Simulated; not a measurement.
# Simulated STM of Y2NS2 MXene, 2 layers, AA, part 4 of 4

What would an STM show on Y2NS2 MXene, 2 layers, AA at several biases?

Plane-wave DFT, PBE-D4, built-in PAW (the session's first sound run).

So far, work function, upper face (eV): step 3 (images and spectra, PBE D4) 7.19; step 4 (another functional: hamiltonian.xc = "rpbe") 7.12; step 5 (another functional: hamiltonian.xc = "lda") 7.38.

**7. Varying the input: efield.amplitude = 0.02**

Level of this step: plane-wave DFT, PBE-D4, built-in PAW; Tersoff-Hamann images.

Another changed input: it repeats the earlier run that gave the images with efield.amplitude to 0.02; its output block differs too.

Input file input.yaml:

```yaml
crystal:
  lattice:
    - [3.687390915, 0.0, 0.0]
    - [-1.8436954575, 3.1933742061, 0.0]
    - [0.0, 0.0, 31.4397309281]
  atoms:
    - { symbol: S, position: [0.3333333333, 0.6666666667, 0.2703585479] }
    - { symbol: "Y", position: [0.6666666667, 0.3333333333, 0.3195244464] }
    - { symbol: "N", position: [0.0, 0.0, 0.3643961965] }
    - { symbol: "Y", position: [0.3333333333, 0.6666666667, 0.4074288961] }
    - { symbol: S, position: [0.6666666667, 0.3333333333, 0.457322132] }
    - { symbol: S, position: [0.3333333333, 0.6666666667, 0.542677868] }
    - { symbol: "Y", position: [0.6666666667, 0.3333333333, 0.5925711039] }
    - { symbol: "N", position: [0.0, 0.0, 0.6356038035] }
    - { symbol: "Y", position: [0.3333333333, 0.6666666667, 0.6804755536] }
    - { symbol: S, position: [0.6666666667, 0.3333333333, 0.7296414521] }
kpoints:
  mp_grid: { grid: [24, 24, 1] }
hamiltonian:
  xc: pbe
  dispersion: d4
scf:
  occupations: { method: fermi_dirac, width: 0.05 }
  convergence: { dr2_threshold: 1.0e-09 }
  n_extra_bands: 18
efield:
  axis: 3
  dipole_correction: true
  ramp_position: 0.97
  ramp_width: 0.06
  amplitude: 0.02
output:
  band_densities: [{ e_range: [-2.0, 0] }, { e_range: [0, 2.0] }]
  write_potential: true
  write_density: true
  volumetric_format: npy
```

Launch:

```sh
dft run input.yaml --threads 4 --pin off --max-ram 6144MiB --backend cpu --events-out ev --progress --plain --runs-dir out
```

Numbers of over 12 decimals in the logs are rounded to 6 here.

The log of the run:

```text
[...]
Crystal: 10 atoms, lattice volume = 370.210 Å³
Basis set: ecut = 420 eV, 7209 PW (Γ)
Bands: 57, of which v1, the nominal top of the filled ones, is band 39 counted from 1 (38 counted from 0)
Symmetry: 6 space group operations
k-points: 61 of 576 (time reversal used)
[...]
SCF iter   1: F=—  HF=-19792.645682 eV  |F-HF|=—  |Δ(HF+E_count)|=         —  Δρ=6.54e-2  dr2=3.06e1  ethr=3.10e-3  p=0.021 e·Å  D=1.05e-2 V/Å  ΔV_dip=-0.33 eV  dr2_dipole=7.08e-5  V_vac-E_F(+/−)=9.32/9.08 eV  ⟨swp⟩=8.0  Hψ=15889  notcnv=0  defer=428
[...]
SCF iter  12: F=-19787.076511 eV  HF=-19787.076511 eV  |F-HF|=5.09e-11  |Δ(HF+E_count)|=  5.71e-10  Δρ=1.20e-7  dr2=4.96e-11  ethr=1.28e-12  p=0.021 e·Å  D=1.04e-2 V/Å  ΔV_dip=-0.33 eV  dr2_dipole=2.77e-13  V_vac-E_F(+/−)=7.31/7.06 eV  ⟨swp⟩=15.2  Hψ=16478  notcnv=0
SCF 1 converged in 12 iterations: F = -19787.076511 eV  dr2 = 4.96e-11
[...]
SCF converged after 12 iterations
Free energy (F): -19787.076511 eV
[...]
Internal energy: -19787.009016 eV  (E = F + TS)
E sigma→0 (E₀):  -19787.042764 eV
Entropy (-TS):   -0.067494 eV (-6.749 meV/atom)
Fermi energy:    0.783838 eV
Dipole field:    D = 0.010365 V/Å  (p = 0.021205 e·Å, saw-weighted, corrected)
Work function:   not extracted (applied field tilts the vacuum); planar V_es + V_field profile in the machine report
[...]
--- Band table (eV; the first three rows and the last of 61) ---
  k-point 0: bands = [... 35 lower, 1.2137, 1.2167, 1.2167, 1.3137, 1.3137, 4.2736, 4.2736, 4.2974, ... 14 higher]
  k-point 1: bands = [... 35 lower, 1.0716, 1.1868, 1.2184, 1.2823, 1.2862, 4.2400, 4.2539, 4.3151, ... 14 higher]
  k-point 2: bands = [... 35 lower, 0.9012, 0.9922, 1.1063, 1.2113, 1.3032, 4.1019, 4.1313, 4.4329, ... 14 higher]
  k-point 60: bands = [... 35 lower, -0.1281, -0.0138, -0.0098, 0.3747, 0.3748, 4.7107, 4.7113, 4.8161, ... 14 higher]
--- Band densities, each state counted as filled ---
  window                                       electrons  max residual (eV)  cut levels
  e_range: [-2, 0]                             25.750000             5.5e-6           0
  e_range: [0, 2]                               2.059028             3.5e-4           0
```

Elapsed: 51 s, on 4 threads of Arm Neoverse V1, shared host; peak memory 1.7 GiB; 3.4 min of CPU time.

This step gave:

```
energy at zero smearing : -19787.0428 eV
dipole along the normal : 0.02121 e·Å
decay constant at -2 V  : 1.600 Å⁻¹
decay constant at +2 V  : 1.389 Å⁻¹
```

Tip height over the top atom over a1 and a2. Constant current at the density 2.568e-05 e/Å^3, sample bias -2 V.

Ten even steps from '0' (3.31 Å) to '9' (3.68 Å):
```
0001123344555554433211000
0011223334444443332211000
1111222333333333222111111
1122222222222222222211111
2222222222222222222222222
3332222111111222233333333
4333221111111223334444444
4433221111112233445555555
5443221111122344556666665
5543221111223455667777766
6543221112234566778888776
6543221122345677888888877
6543222223456778899998877
6543222234567788999998877
5433222334567889999998876
5432222345678899999998876
4332223345678999999998765
4322223456788999999988765
3221223456788999999887654
2111123456788999998876543
1111123456788888888765432
1001123456778888877654321
0001123456677777766543211
0001123455667776655432110
0001123445566665544321100
```
Columns: a1 from 0 to 0.96; rows upwards: a2 from 0 to 0.96.

Tip height over the top atom over a1 and a2. Constant current at the density 3.647e-06 e/Å^3, sample bias +2 V.

Ten even steps from '0' (3.29 Å) to '9' (3.67 Å):
```
2222333444555554443332222
2222333334444443333322222
2222223333333333322222222
3332222222222222222333333
3332221111111112223334444
4333211100001112333444444
4433211000001123344555555
5433210000001233455666665
5443210000012344566677666
5543210000123455677777776
6543210001234566778888776
6543211112345667888888876
6543211123456778899998877
6543211234566788999998876
5433222334567889999998876
5433223345678899999998876
5432223456778999999998776
4332233456788999999988765
4332334566788999999887665
3322334567788999998877654
3222344567788888888776544
2222344566778888877665443
2222344566777777776654432
2222344556666766665544322
2222334455566665554433222
```
Columns: a1 from 0 to 0.96; rows upwards: a2 from 0 to 0.96.

| quantity | this run | earlier run | difference |
| --- | --- | --- | --- |
| dipole along the normal (e·Å) | 0.02121 | -2.83e-6 | 0.021 |
| decay constant at -2 V (Å⁻¹) | 1.600 | 1.594 | 0.0059 |
| corrugation at -2 V, setpoint from 3.5 Å (Å) | 0.3709 | 0.3714 | -4.6e-4 |
| decay constant at +2 V (Å⁻¹) | 1.389 | 1.382 | 0.0068 |
| corrugation at +2 V, setpoint from 3.5 Å (Å) | 0.3797 | 0.3804 | -6.6e-4 |

The applied field differs between the two, so the dipoles differ in any case.

**8. Summary of results**

- work function: 7.19 eV
- filled states, sample bias -1.2 V, setpoint the mean density at 3.5 Å: corrugation 0.50 Å, highest over S
- filled states, sample bias -2 V, setpoint the mean density at 3.5 Å: corrugation 0.37 Å, highest over S
- filled states, sample bias -2.8 V, setpoint the mean density at 3.5 Å: corrugation 0.34 Å, highest over S
- empty states, sample bias +1.2 V, setpoint the mean density at 3.5 Å: corrugation 0.30 Å, highest over S
- empty states, sample bias +2 V, setpoint the mean density at 3.5 Å: corrugation 0.38 Å, highest over S
- empty states, sample bias +2.8 V, setpoint the mean density at 3.5 Å: corrugation 0.44 Å, highest over S

In words: The bright spots lie over S in the filled states and over S in the empty states, with corrugations from 0.30 to 0.50 Å. Between 3 and 5 Å the density falls as exp(−2κz) with κ from 1.31 to 1.60 Å⁻¹, so the current drops by a factor of 14 to 24 per ångström. The Tersoff-Hamann model takes an s-wave tip and leaves out forces between tip and sample. The first relaxation ran with spin and lost its moment, and the later runs have none; other magnetic states were not tried. Spin-orbit coupling is left out. The MXene's terminations sit over the metal atoms of its far layer; the site over carbon or nitrogen, which some compounds prefer, was not run.

[Logs are printed without paths, hosts, clocks, repeated set-up lines and the standing remarks that a program may print on its own settings, such as how far it seeks lower states.]

[Hosts, paths, dates, database ids (printed as entryN), source tags and the programs' standing remarks are cut or masked in the printed files.]
